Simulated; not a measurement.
# Dielectric response of BaF2 (110) films, part 5 of 5

How well do thin fluorite BaF2 (110) films screen a perpendicular field?

Plane-wave DFT, PBE, built-in PAW (the session's first sound run).

So far. Step 24 (The bulk with HSE06): The gap is 8.78 eV. Step 25 (Band edges against the vacuum, levels HSE06): The program warns that the averaged potential varies by 0.10 eV in the slab's middle, which these edges carry as an error.

## (26) A changed input: efield.ramp_width = 0.04

This step: plane-wave DFT, PBE, built-in PAW.

System of this step: BaF2 (110), 4 units. The cell holds 12 atoms: 4 Ba and 8 F. Its edges and angles: a = 4.384 Å, b = 6.200 Å, c = 24.576 Å, α = 90.0°, β = 90.0°, γ = 90.0°. It derives from BaF2 (fluorite BaF2). Vacuum lies along c.

A run with a changed input: it repeats the earlier run at 0.05 V/Å, 4 units with efield.ramp_width from 0.06 to 0.04.

Contents of input.yaml:

```yaml
crystal:
  lattice:
    - [4.38406204, 0.0, 0.0]
    - [0.0, 6.2, 0.0]
    - [0.0, 0.0, 24.576093065]
  atoms:
    - { symbol: Ba, position: [0.5, 0.5, 0.3713585115] }
    - { symbol: F, position: [0.0, 0.7340102338, 0.3668055804] }
    - { symbol: F, position: [0.0, 0.2659897662, 0.3668055804] }
    - { symbol: Ba, position: [0.0, 0.0, 0.4505547355] }
    - { symbol: F, position: [0.5, 0.2525917449, 0.4556847076] }
    - { symbol: F, position: [0.5, 0.7474082551, 0.4556847076] }
    - { symbol: Ba, position: [0.5, 0.5, 0.5494452654] }
    - { symbol: F, position: [0.0, 0.7525917448, 0.5443152922] }
    - { symbol: F, position: [0.0, 0.2474082552, 0.5443152922] }
    - { symbol: Ba, position: [0.0, 0.0, 0.6286414874] }
    - { symbol: F, position: [0.5, 0.2340102336, 0.6331944199] }
    - { symbol: F, position: [0.5, 0.7659897664, 0.6331944199] }
kpoints:
  mp_grid: { grid: [6, 4, 1] }
hamiltonian:
  xc: pbe
scf:
  occupations: { method: fixed }
  convergence: { dr2_threshold: 1.0e-10 }
efield:
  axis: 3
  dipole_correction: true
  ramp_position: 0.97
  ramp_width: 0.04
  amplitude: 0.05
output:
  write_potential: true
  write_density: true
  volumetric_format: npy
```

On the command line:

```bash
$ dft run input.yaml --threads 8 --pin off --max-ram 12288MiB --backend cpu --events-out ev --progress --plain --runs-dir out
```

Numbers of over 12 decimals in the logs are rounded to 6 here.

Output:

```text
[...]
Crystal: 12 atoms, lattice volume = 668.007 Å³
Basis set: ecut = 420 eV, 13069 PW (Γ)
Bands: 60, of which v1, the nominal top of the filled ones, is band 48 counted from 1 (47 counted from 0)
Symmetry: 4 space group operations
k-points: 12 of 24
[...]
SCF iter   1: F=—  HF=-30297.126880 eV  |F-HF|=—  |Δ(HF+E_count)|=         —  Δρ=6.12e-2  dr2=2.81e1  ethr=3.10e-3  p=0.072 e·Å  D=1.96e-2 V/Å  ΔV_dip=-0.48 eV  dr2_dipole=6.36e-4  V_vac-E_F(+/−)=13.87/13.21 eV  ⟨swp⟩=6.4  Hψ=2716  notcnv=0  defer=118
[...]
SCF iter  12: F=-30288.257527 eV  HF=-30288.257527 eV  |F-HF|=5.82e-11  |Δ(HF+E_count)|=  6.04e-10  Δρ=1.77e-7  dr2=9.27e-11  ethr=1.00e-12  p=0.040 e·Å  D=1.08e-2 V/Å  ΔV_dip=-0.26 eV  dr2_dipole=9.19e-14  V_vac-E_F(+/−)=6.81/5.93 eV  ⟨swp⟩=22.1  Hψ=4602  notcnv=0
SCF 1 converged in 12 iterations: F = -30288.257527 eV  dr2 = 9.27e-11
[...]
SCF converged after 12 iterations
[...]
Free energy (F): -30288.257527 eV
[...]
Internal energy: -30288.257527 eV  (E = F + TS)
E sigma→0 (E₀):  -30288.257527 eV
Fermi energy:    -2.857039 eV
Dipole field:    D = 0.010771 V/Å  (p = 0.039762 e·Å, saw-weighted, corrected)
Work function:   not extracted (applied field tilts the vacuum); planar V_es + V_field profile in the machine report
[...]
--- Band table (eV; the first three rows and the last of 12) ---
  k-point 0: bands = [... 44 lower, -3.1499, -3.0356, -2.9909, -2.8578, 2.5911, 2.9138, 3.5564, 4.0632, ... 8 higher]
  k-point 1: bands = [... 44 lower, -3.1316, -3.0962, -2.9990, -2.9698, 2.8401, 3.1558, 3.8234, 4.1855, ... 8 higher]
  k-point 2: bands = [... 44 lower, -3.1768, -3.0997, -3.0667, -2.9673, 3.2956, 3.5922, 3.7903, 4.0948, ... 8 higher]
  k-point 11: bands = [... 44 lower, -3.2072, -3.1857, -3.1376, -3.1130, 4.3375, 4.3515, 4.5248, 4.7429, ... 8 higher]
```

It took 17 s on 8 threads of Arm Neoverse N1, shared host; peak memory 1.9 GiB.

This step gave:

```yaml
gap_on_the_k_mesh: 5.448 eV
dipole_along_the_normal: 0.03976 e·Å
```

| quantity | this run | earlier run | difference |
| --- | --- | --- | --- |
| dipole along the normal (e·Å) | 0.03976 | 0.03976 | 3.2e-6 |
| gap on the k-mesh (eV) | 5.448 | 5.449 | -5.4e-4 |

Nothing in the table moves by 0.01 in its unit (for the dipole 0.5 % and 5e-5 e·Å).

## (27) Varying the input

Another changed input: it repeats the earlier run at 0.05 V/Å, 4 units with efield.dipole_correction from true to false.

input.yaml: that of step 26 with these lines changed.

```diff
@@ -27,5 +27,5 @@
   axis: 3
-  dipole_correction: true
+  dipole_correction: false
   ramp_position: 0.97
-  ramp_width: 0.04
+  ramp_width: 0.06
   amplitude: 0.05
```

Output:

```text
[...]
Crystal: 12 atoms, lattice volume = 668.007 Å³
Basis set: ecut = 420 eV, 13069 PW (Γ)
Bands: 60, of which v1, the nominal top of the filled ones, is band 48 counted from 1 (47 counted from 0)
Symmetry: 4 space group operations
k-points: 12 of 24
[...]
SCF iter   1: F=—  HF=-30288.254755 eV  |F-HF|=—  |Δ(HF+E_count)|=         —  Δρ=8.30e-4  dr2=7.33e-3  ethr=1.77e-3  p=-0.000 e·Å  V_vac-E_F(+/−)=6.87/5.75 eV  ⟨swp⟩=5.7  Hψ=2896  notcnv=0  defer=106
[...]
SCF iter  10: F=-30288.257800 eV  HF=-30288.257800 eV  |F-HF|=6.18e-11  |Δ(HF+E_count)|=  1.09e-11  Δρ=7.02e-8  dr2=2.08e-11  ethr=1.00e-12  p=0.051 e·Å  V_vac-E_F(+/−)=6.90/5.81 eV  ⟨swp⟩=3.2  Hψ=1588  notcnv=0
SCF 1 converged in 10 iterations: F = -30288.257800 eV  dr2 = 2.08e-11
[...]
SCF converged after 10 iterations
Free energy (F): -30288.257800 eV
[...]
Internal energy: -30288.257800 eV  (E = F + TS)
E sigma→0 (E₀):  -30288.257800 eV
Fermi energy:    -2.848411 eV
Dipole field:    D = 0.013727 V/Å  (p = 0.050677 e·Å, saw-weighted)
Work function:   not extracted (applied field tilts the vacuum); planar V_es + V_field profile in the machine report
[...]
--- Band table (eV; the first three rows and the last of 12) ---
  k-point 0: bands = [... 44 lower, -3.1472, -3.0270, -3.0183, -2.8493, 2.5417, 2.9389, 3.5300, 4.0450, ... 8 higher]
  k-point 1: bands = [... 44 lower, -3.1594, -3.1218, -2.9905, -2.9617, 2.7882, 3.1846, 3.7964, 4.1551, ... 8 higher]
  k-point 2: bands = [... 44 lower, -3.2010, -3.1275, -3.0608, -2.9588, 3.2440, 3.6216, 3.7371, 4.1248, ... 8 higher]
  k-point 11: bands = [... 44 lower, -3.1992, -3.1774, -3.1316, -3.1043, 4.3184, 4.3360, 4.4808, 4.7345, ... 8 higher]
```

Run time: 15 s. Hardware: 8 threads; peak memory 1.9 GiB.

| quantity | this run | earlier run | difference |
| --- | --- | --- | --- |
| dipole along the normal (e·Å) | 0.05068 | 0.03976 | 0.011 |
| gap on the k-mesh (eV) | 5.390 | 5.449 | -0.059 |

With the dipole correction off, the periodic images add a field of their own to the typed one.

What moves beyond 0.01 in its unit (for the dipole 0.5 % and 5e-5 e·Å): dipole along the normal (+0.0109 e·Å) and gap on the k-mesh (-0.0585 eV).

These numbers are not those of the isolated slab.

## (28) Results

```
electronic ε from the thickness series : 2.36
static ε from the thickness series     : 10.2
local electronic ε, middle of 9 units  : 2.34
ionisation energy, levels by PBE       : 6.68 eV
electron affinity, levels by PBE       : -0.151 eV
ionisation energy, levels by HSE06     : 8.25 eV
electron affinity, levels by HSE06     : -0.532 eV
```

In words: The films give an electronic ε of 2.36 and a static ε of 10.2. The slope of the series and the field inside the thickest film give 2.36 and 2.34, in agreement. Ions raise ε from 2.36 to 10.2. The static value rests on two thicknesses alone. HSE06 levels deepen the valence edge by 1.57 eV on the same PBE surface dipole. The bulk conduction edge lies above the vacuum level: a negative electron affinity. The alignment warns that the averaged potential still varies by 0.10 eV in the slab's middle, which the band edges carry as an error. The in-plane lattice constants are held at typed bulk values. Semilocal functionals tend to overestimate the electronic ε a little.

[Logs are printed without paths, hosts, clocks, repeated set-up lines and the standing remarks that a program may print on its own settings, such as how far it seeks lower states.]

[Hosts, paths, dates, database ids (printed as entryN), source tags and the programs' standing remarks are cut or masked in the printed files.]

[Maps of the electrostatic potential energy from the program leave out the sawtooth potential of an applied field or a dipole correction, so their vacuum need not be flat; planar profiles and work functions include it.]
